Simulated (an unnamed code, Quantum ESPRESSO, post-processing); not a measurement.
# 1T-ZnCl2, 1 layer in a field-effect set-up, part 4 of 8

Aim: where the induced charge goes and how the bands change when 1T-ZnCl2, 1 layer is doped by a gate.

Quantum ESPRESSO 7.5; plane-wave DFT, LDA, GBRV ultrasoft pseudopotentials; geometry by the unnamed code with PAW datasets.

So far. Step 3 (SCF with pw.x: neutral sheet, no gate): The run needed 15 iterations to bring the estimated error under 1e-07 Ry. Step 6 (Bands along a path: neutral sheet, no gate): Along this path the valence top lies between Γ and M and the conduction bottom at Γ.

### 7. SCF with pw.x: charge 0.0163 e against a gate

gate = .true. adds a charged plate at zgate that balances tot_charge; a barrier (block_1 to block_2, block_height) keeps the electrons off it, and dipfield leaves the far side free of field. Negative tot_charge adds electrons. The total energies that the log prints beside a gate are not used here.

The input, g1.in:

```
&control
  prefix = 'g1'
  outdir = './out'
  pseudo_dir = './pseudo'
  calculation = 'scf'
  tprnfor = .true.
  tefield = .true.
  dipfield = .true.
  gate = .true.
/
&system
  ibrav = 0
  nat = 3
  ntyp = 2
  ecutwfc = 40
  ecutrho = 200
  occupations = 'smearing'
  smearing = 'fd'
  degauss = 0.004
  edir = 3
  emaxpos = 0.223659
  eopreg = 0.01
  eamp = 0.0
  zgate = 0.235659
  block = .true.
  block_1 = 0.154397
  block_2 = 0.316921
  block_height = 2.0
  tot_charge = 0.0163
  nbnd = 23
/
&electrons
  conv_thr = 1e-07
  mixing_beta = 0.4
  electron_maxstep = 120
  mixing_mode = 'local-TF'
  startingpot = 'file'
/
ATOMIC_SPECIES
  Cl  35.4500  cl_lda_v1.4.uspp.F.UPF
  Zn  65.3800  zn_lda_v1.uspp.F.UPF
CELL_PARAMETERS angstrom
  3.59403265302898 0.00000000000000 0.00000000000000
  -1.79701632651449 3.11252357955388 -0.00000000000000
  0.00000000000000 -0.00000000000000 24.61184287760000
ATOMIC_POSITIONS crystal
  Cl  0.666666666667 0.333333333333 0.444323806631
  Zn  0.000000000000 0.000000000000 0.500000176701
  Cl  0.333333333333 0.666666666667 0.555676016669
K_POINTS automatic
  12 12 1 0 0 0
```

Run with:

```
cp -r out/g0.save out/g1.save
OMP_NUM_THREADS=1 mpirun -n 4 pw.x -nk 4 -in g1.in > g1.out
```

Log:

```text
[banner, memory and clock lines left out]
Program PWSCF v.7.5 starts
[citation notice left out]

[...]
Message from routine setup:
[...]
bravais-lattice index     =            0
     lattice parameter (alat)  =       6.7917  a.u.
     unit-cell volume          =    1857.9559 (a.u.)^3
     number of atoms/cell      =            3
     number of atomic types    =            2
     number of electrons       =        33.98
     number of Kohn-Sham states=           23
     kinetic-energy cutoff     =      40.0000  Ry
     charge density cutoff     =     200.0000  Ry
     scf convergence threshold =      1.0E-07
     mixing beta               =       0.4000
     number of iterations used =            8  local-TF  mixing
     Exchange-correlation= SLA  PZ   NOGX NOGC
                           (   1   1   0   0   0   0   0)

[...]
PseudoPot. # 1 for Cl read from file:
     ./pseudo/cl_lda_v1.4.uspp.F.UPF
     Pseudo is Ultrasoft + core correction, Zval =  7.0
     Generated by new atomic code, or converted to UPF format
     Using radial grid of  909 points,  6 beta functions with:
                l(1) =   0
                l(2) =   0
                l(3) =   1
                l(4) =   1
                l(5) =   2
                l(6) =   2
     Q(r) pseudized with  8 coefficients,  rinner =    1.300   1.300   1.300
                                                       1.300   1.300

     PseudoPot. # 2 for Zn read from file:
     ./pseudo/zn_lda_v1.uspp.F.UPF
     Pseudo is Ultrasoft, Zval = 20.0
     Generated by new atomic code, or converted to UPF format
     Using radial grid of  943 points,  6 beta functions with:
                l(1) =   0
                l(2) =   0
                l(3) =   1
                l(4) =   1
                l(5) =   2
                l(6) =   2
     Q(r) pseudized with  8 coefficients,  rinner =    1.100   1.100   1.100
                                                       1.100   1.100

     atomic species   valence    mass     pseudopotential
     Cl                7.00    35.45000     Cl( 1.00)
     Zn               20.00    65.38000     Zn( 1.00)

      6 Sym. Ops. (no inversion) found

                                    s                        frac. trans.

      isym =  1     identity

 cryst.   s( 1) = (     1          0          0      )
                  (     0          1          0      )
                  (     0          0          1      )

 cart.    s( 1) = (  1.0000000  0.0000000  0.0000000 )
                  (  0.0000000  1.0000000  0.0000000 )
                  (  0.0000000  0.0000000  1.0000000 )

      isym =  2     120 deg rotation - cryst. axis [0,0,1]

 cryst.   s( 2) = (     0          1          0      )
                  (    -1         -1          0      )
                  (     0          0          1      )

 cart.    s( 2) = ( -0.5000000 -0.8660254  0.0000000 )
                  (  0.8660254 -0.5000000  0.0000000 )
                  (  0.0000000  0.0000000  1.0000000 )

      isym =  3     120 deg rotation - cryst. axis [0,0,-1]

 cryst.   s( 3) = (    -1         -1          0      )
                  (     1          0          0      )
                  (     0          0          1      )

 cart.    s( 3) = ( -0.5000000  0.8660254  0.0000000 )
                  ( -0.8660254 -0.5000000  0.0000000 )
                  (  0.0000000  0.0000000  1.0000000 )

      isym =  4     inv. 180 deg rotation - cart. axis [1,0,0]

 cryst.   s( 4) = (    -1          0          0      )
                  (     1          1          0      )
                  (     0          0          1      )

 cart.    s( 4) = ( -1.0000000  0.0000000  0.0000000 )
                  (  0.0000000  1.0000000  0.0000000 )
                  (  0.0000000  0.0000000  1.0000000 )

      isym =  5     inv. 180 deg rotation - cryst. axis [0,1,0]

 cryst.   s( 5) = (     1          1          0      )
                  (     0         -1          0      )
                  (     0          0          1      )

 cart.    s( 5) = (  0.5000000  0.8660254  0.0000000 )
                  (  0.8660254 -0.5000000  0.0000000 )
                  (  0.0000000  0.0000000  1.0000000 )

      isym =  6     inv. 180 deg rotation - cryst. axis [1,1,0]

 cryst.   s( 6) = (     0         -1          0      )
                  (    -1          0          0      )
                  (     0          0          1      )

 cart.    s( 6) = (  0.5000000 -0.8660254  0.0000000 )
                  ( -0.8660254 -0.5000000  0.0000000 )
                  (  0.0000000  0.0000000  1.0000000 )

[...]
number of k points=    19  Fermi-Dirac smearing, width (Ry)=  0.0040
[...]
Dense  grid:    88745 G-vectors     FFT dimensions: (  32,  32, 216)

     Smooth grid:    63625 G-vectors     FFT dimensions: (  27,  27, 192)

     Adding charged plate to compensate the charge of the system - add_gatefield
     see PRB 89, 245406 (2014), works only for 2D systems perpendicular to z
                                i.e. 3rd lattice vector is (0,0,c)

        prefactor of the potential in [Ha a.u.]:     0.002564
               position of the gate within cell:     0.23566
         ion-gate + gate-gate contribution to the total energy:     1.567068
                         gate-gate contribution:     0.000324

        Adding potential to prevent charge spilling into region of the gate
[...]
total energy              =    -526.68214640 Ry
     estimated scf accuracy    <       0.00002611 Ry

     iteration #  6     ecut=    40.00 Ry     beta= 0.40
[...]
[...]
------------------
[...]
negative rho (up, down):  2.940E-02 0.000E+00

[...]
Dipole                0.1152 Ry au,          0.2928 Debye
[...]
total energy              =    -526.68215452 Ry
     estimated scf accuracy    <       0.00001331 Ry

[...]
iteration # 10     ecut=    40.00 Ry     beta= 0.40
[...]
[...]
------------------
[...]
negative rho (up, down):  2.972E-02 0.000E+00

[...]
Dipole                0.1357 Ry au,          0.3449 Debye
[...]
total energy              =    -526.68215457 Ry
     estimated scf accuracy    <       0.00000119 Ry

     iteration # 11     ecut=    40.00 Ry     beta= 0.40
[...]
[...]
------------------
[...]
negative rho (up, down):  2.973E-02 0.000E+00

[...]
Dipole                0.1361 Ry au,          0.3458 Debye
[...]
total energy              =    -526.68215489 Ry
     estimated scf accuracy    <       0.00000244 Ry

     iteration # 12     ecut=    40.00 Ry     beta= 0.40
[...]
[...]
------------------
[...]
negative rho (up, down):  2.976E-02 0.000E+00

[...]
Dipole                0.1363 Ry au,          0.3466 Debye
[...]
total energy              =    -526.68215491 Ry
     estimated scf accuracy    <       0.00000034 Ry

     iteration # 13     ecut=    40.00 Ry     beta= 0.40
[...]
[...]
------------------
[...]
negative rho (up, down):  2.977E-02 0.000E+00

[...]
Dipole                0.1365 Ry au,          0.3468 Debye
[...]
End of self-consistent calculation

          k = 0.0000 0.0000 0.0000 (  7869 PWs)   bands (ev):

  -128.3264 -82.9736 -82.9736 -82.9730 -19.5181 -18.6929 -10.6159 -10.6159
   -10.5543 -10.2064 -10.2064  -8.5856  -6.2052  -5.9116  -5.9116  -5.5035
    -5.5035  -1.2345   0.7615   2.1193   2.5366   3.3088   3.4763

     occupation numbers
     1.0000   1.0000   1.0000   1.0000   1.0000   1.0000   1.0000   1.0000
     1.0000   1.0000   1.0000   1.0000   1.0000   1.0000   1.0000   0.9584
     0.9584   0.0000   0.0000   0.0000   0.0000   0.0000   0.0000

          k = 0.0000 0.0962 0.0000 (  7888 PWs)   bands (ev):

  -128.3264 -82.9736 -82.9736 -82.9730 -19.4736 -18.6757 -10.6131 -10.6046
   -10.5284 -10.2151 -10.2092  -8.6043  -6.2350  -6.1360  -6.0122  -5.6882
    -5.4947  -1.0009   1.0605   2.1900   2.6085   3.1107   3.4410

     occupation numbers
     1.0000   1.0000   1.0000   1.0000   1.0000   1.0000   1.0000   1.0000
     1.0000   1.0000   1.0000   1.0000   1.0000   1.0000   1.0000   0.9985
     0.9515   0.0000   0.0000   0.0000   0.0000   0.0000   0.0000

[...]
the Fermi energy is    -5.3327 ev

!    total energy              =    -526.68215500 Ry
     estimated scf accuracy    <       0.00000002 Ry
     smearing contrib. (-TS)   =      -0.00031900 Ry
     internal energy E=F+TS    =    -526.68183601 Ry

     The total energy is F=E-TS. E is the sum of the following terms:
     one-electron contribution =   -2531.24210042 Ry
     hartree contribution      =    1263.08069373 Ry
     xc contribution           =     -60.30363433 Ry
     ewald contribution        =     800.21601134 Ry
     electric field correction =       0.00012594 Ry
     gate field correction     =       1.56706773 Ry

     convergence has been achieved in  13 iterations

     negative rho (up, down):  2.977E-02 0.000E+00

     Forces acting on atoms (cartesian axes, Ry/au):

     atom    1 type  1   force =     0.00000000    0.00000000    0.02184190
     atom    2 type  2   force =     0.00000000   -0.00000000   -0.00264396
     atom    3 type  1   force =     0.00000000    0.00000000   -0.01919794
     The non-local contrib.  to forces
     atom    1 type  1   force =     0.00000000   -0.00000000    0.19590644
     atom    2 type  2   force =     0.00000000    0.00000000    0.02082553
     atom    3 type  1   force =     0.00000000   -0.00000000   -0.18463593
     The ionic contribution  to forces
     atom    1 type  1   force =    -0.00000000    0.00000000  -44.19475121
     atom    2 type  2   force =     0.00000000   -0.00000000    0.00010637
     atom    3 type  1   force =     0.00000000   -0.00000000   44.19464483
     The local contribution  to forces
     atom    1 type  1   force =    -0.00000000    0.00000000   44.05662835
     atom    2 type  2   force =    -0.00000000    0.00000000    0.06248761
     atom    3 type  1   force =     0.00000000   -0.00000000  -44.00590124
     The core correction contribution to forces
     atom    1 type  1   force =     0.00000000   -0.00000000   -0.00259743
     atom    2 type  2   force =     0.00000000    0.00000000    0.00000000
     atom    3 type  1   force =    -0.00000000    0.00000000    0.00234264
     The Hubbard contrib.    to forces
     atom    1 type  1   force =     0.00000000    0.00000000    0.00000000
     atom    2 type  2   force =     0.00000000    0.00000000    0.00000000
     atom    3 type  1   force =     0.00000000    0.00000000    0.00000000
     The SCF correction term to forces
     atom    1 type  1   force =    -0.00000000    0.00000000    0.00034118
     atom    2 type  2   force =     0.00000001   -0.00000000   -0.00096169
     atom    3 type  1   force =     0.00000000    0.00000000    0.00004380

     Gate contribution to forces:
     atom    1 type  1   force =     0.00000000   -0.00000000   -0.02091347
     atom    2 type  2   force =     0.00000000   -0.00000000   -0.04833356
     atom    3 type  1   force =     0.00000000   -0.00000000   -0.01292006

     Total force =     0.029200     Total SCF correction =     0.001021

[...]
```

This step gave:

```
Fermi energy : -5.333 eV
```

The run needed 13 iterations to bring the estimated error under 1e-07 Ry.

### 8. Valence density

The input, g1.rho.in:

```
&inputpp
  prefix = 'g1'
  outdir = './out'
  filplot = 'g1.rho.dat'
  plot_num = 0
/
```

Run with:

```
OMP_NUM_THREADS=1 mpirun -n 4 pp.x -in g1.rho.in > g1.rho.out
```

Read from the output:

- electrons by integration: 33.98 e

The density integrates to 33.984 electrons, as the 33.98 of the input ask.

### 9. Electrostatic potential

The potential should show the barrier, the kink at the plate, the step of the dipole correction and a flat far side.

The input, g1.pot.in:

```
&inputpp
  prefix = 'g1'
  outdir = './out'
  filplot = 'g1.pot.dat'
  plot_num = 11
/
```

Run with:

```
OMP_NUM_THREADS=1 mpirun -n 4 pp.x -in g1.pot.in > g1.pot.out
```

Log:

```text
[banner, memory and clock lines left out]
Program POST-PROC v.7.5 starts
[citation notice left out]

[...]
./out/g1.save/

[...]
negative rho (up, down):  2.977E-02 0.000E+00

     Adding external electric field

     Computed dipole along edir(3) :
        Dipole                0.1365 Ry au,          0.3468 Debye
        Dipole field          0.0009 Ry au,

        Potential amp.       -0.0850 Ry
        Total length         46.0445 bohr

     Calling punch_plot, plot_num =  11

     Adding external electric field

     Computed dipole along edir(3) :
        Dipole                0.1365 Ry au,          0.3468 Debye
        Dipole field          0.0009 Ry au,

        Potential amp.       -0.0850 Ry
        Total length         46.0445 bohr

     Writing data to file  g1.pot.dat
     Message from routine chdens:
     namelist plot not found or invalid, exiting
```

Electrostatic potential energy of an electron, with the sawtooth; zero at the Fermi level. Table of potential energy, planar mean by z:

```csv
z (Å),"potential energy, planar mean (eV)"
0,7.88
1,7.88
2,7.88
3,7.88
4,29.3
5,35.1
6,36.2
7,35.9
8,8.47
9,8.16
10,6.23
11,-9.32
12,-3.54
13,-1.28
14,-4.13
15,7.40
16,7.86
17,7.88
18,7.88
19,7.88
20,7.88
21,7.88
22,7.88
23,7.88
24,7.88
```

### 10. Induced charge

The planar mean by z:

```csv
z (Å),planar mean (e/Å³)
5,-9.6e-9
6,-1.8e-7
7,-4.3e-6
8,-3.8e-5
9,-2.1e-4
10,-8.6e-4
11,-4.7e-4
12,2.0e-4
13,-8.6e-5
14,-9.4e-5
15,2.6e-5
16,2.3e-6
17,1.3e-7
18,1.1e-8
```

Table of running integral, electrons below z by z:

z (Å), running integral, electrons below z (e/Å²) and a bar from the least value:
```
      6.0    0.00000 ##############################
      6.5    0.00000 ##############################
      7.0    0.00000 ##############################
      7.5   -0.00001 ##############################
      8.0   -0.00002 ##############################
      8.5   -0.00005 #############################
      9.0   -0.00013 ###########################
      9.5   -0.00032 ########################
     10.0   -0.00069 ################
     10.5   -0.00107 #########
     11.0   -0.00133 ###
     11.5   -0.00141 ##
     12.0   -0.00130 ####
     12.5   -0.00129 ####
     13.0   -0.00133 ###
     13.5   -0.00141 ##
     14.0   -0.00150 
     14.5   -0.00148 
     15.0   -0.00147 #
     15.5   -0.00146 #
     16.0   -0.00146 #
     16.5   -0.00146 #
     17.0   -0.00146 #
     17.5   -0.00146 #
     18.0   -0.00146 #
     18.5   -0.00146 #
     19.0   -0.00146 #
     19.5   -0.00146 #
     20.0   -0.00146 #
     20.5   -0.00146 #
     21.0   -0.00146 #
     21.5   -0.00146 #
     22.0   -0.00146 #
     22.5   -0.00146 #
     23.0   -0.00146 #
     23.5   -0.00146 #
     24.0   -0.00146 #
```

### 11. SCF with pw.x: charge 0.0488 e against a gate

g2.in, as its differences from the input of step 7:

```diff
@@ -1,3 +1,3 @@
 &control
-  prefix = 'g1'
+  prefix = 'g2'
   outdir = './out'
@@ -28,3 +28,3 @@
   block_height = 2.0
-  tot_charge = 0.0163
+  tot_charge = 0.0488
   nbnd = 23
```

Run with:

```
cp -r out/g1.save out/g2.save
OMP_NUM_THREADS=1 mpirun -n 4 pw.x -nk 4 -in g2.in > g2.out
```

Log:

```text
[banner, memory and clock lines left out]
Program PWSCF v.7.5 starts
[...]
Message from routine setup:
[...]
number of electrons       =        33.95
     number of Kohn-Sham states=           23
     kinetic-energy cutoff     =      40.0000  Ry
     charge density cutoff     =     200.0000  Ry
[...]
number of k points=    19  Fermi-Dirac smearing, width (Ry)=  0.0040
[...]
Dense  grid:    88745 G-vectors     FFT dimensions: (  32,  32, 216)
[...]
The initial density is read from file :
[...]
negative rho (up, down):  2.974E-02 0.000E+00
[...]
Starting wfcs are   21 randomized atomic wfcs +    2 random wfcs
[...]
negative rho (up, down):  2.957E-02 0.000E+00
[...]
estimated scf accuracy    <       0.01842762 Ry
[...]
negative rho (up, down):  2.973E-02 0.000E+00
[...]
estimated scf accuracy    <       0.01030378 Ry
[...]
negative rho (up, down):  2.997E-02 0.000E+00
[...]
estimated scf accuracy    <       0.00141257 Ry
[...]
negative rho (up, down):  2.988E-02 0.000E+00
[...]
estimated scf accuracy    <       0.00026913 Ry
[...]
negative rho (up, down):  2.965E-02 0.000E+00
[...]
estimated scf accuracy    <       0.00014152 Ry
[...]
negative rho (up, down):  2.934E-02 0.000E+00
[...]
estimated scf accuracy    <       0.00004853 Ry
[...]
negative rho (up, down):  2.932E-02 0.000E+00
[...]
estimated scf accuracy    <       0.00004451 Ry
[...]
negative rho (up, down):  3.013E-02 0.000E+00
[...]
estimated scf accuracy    <       0.00003720 Ry
[...]
negative rho (up, down):  3.002E-02 0.000E+00
[...]
estimated scf accuracy    <       0.00004559 Ry
[...]
negative rho (up, down):  2.969E-02 0.000E+00
[...]
estimated scf accuracy    <       0.00002779 Ry
[...]
negative rho (up, down):  2.974E-02 0.000E+00
[...]
estimated scf accuracy    <       0.00000145 Ry
[...]
negative rho (up, down):  2.977E-02 0.000E+00
[...]
Total length         46.0445 bohr
[...]
estimated scf accuracy    <       0.00000049 Ry
[...]
negative rho (up, down):  2.980E-02 0.000E+00
[...]
Computed dipole along edir(3) :
[...]
Dipole                0.4126 Ry au,          1.0488 Debye
        Dipole field          0.0028 Ry au,
        Potential amp.       -0.2570 Ry
        Total length         46.0445 bohr
[...]
the Fermi energy is    -5.5932 ev
!    total energy              =    -523.96065425 Ry
     estimated scf accuracy    <       0.00000007 Ry
     smearing contrib. (-TS)   =      -0.00075418 Ry
     internal energy E=F+TS    =    -523.95990007 Ry
[...]
one-electron contribution =   -2530.21669215 Ry
     hartree contribution      =    1261.62265480 Ry
     xc contribution           =     -60.27848223 Ry
     ewald contribution        =     800.21601134 Ry
     electric field correction =       0.00115156 Ry
     gate field correction     =       4.69545661 Ry
     convergence has been achieved in  13 iterations
     negative rho (up, down):  2.980E-02 0.000E+00
[...]
Total force =     0.030054     Total SCF correction =     0.003863
[...]
```

Read from the output:

* Fermi energy: -5.593 eV

[end of part 4 of 8]

[Logs are printed without paths, hosts, clocks, repeated set-up lines and the standing remarks that a program may print on its own settings, such as how far it seeks lower states.]

[Hosts, paths, dates, database ids (printed as entryN), source tags and the programs' standing remarks are cut or masked in the printed files.]

[Maps of the electrostatic potential energy from the unnamed code leave out the sawtooth potential of an applied field or a dipole correction, so their vacuum need not be flat; planar profiles and work functions include it.]
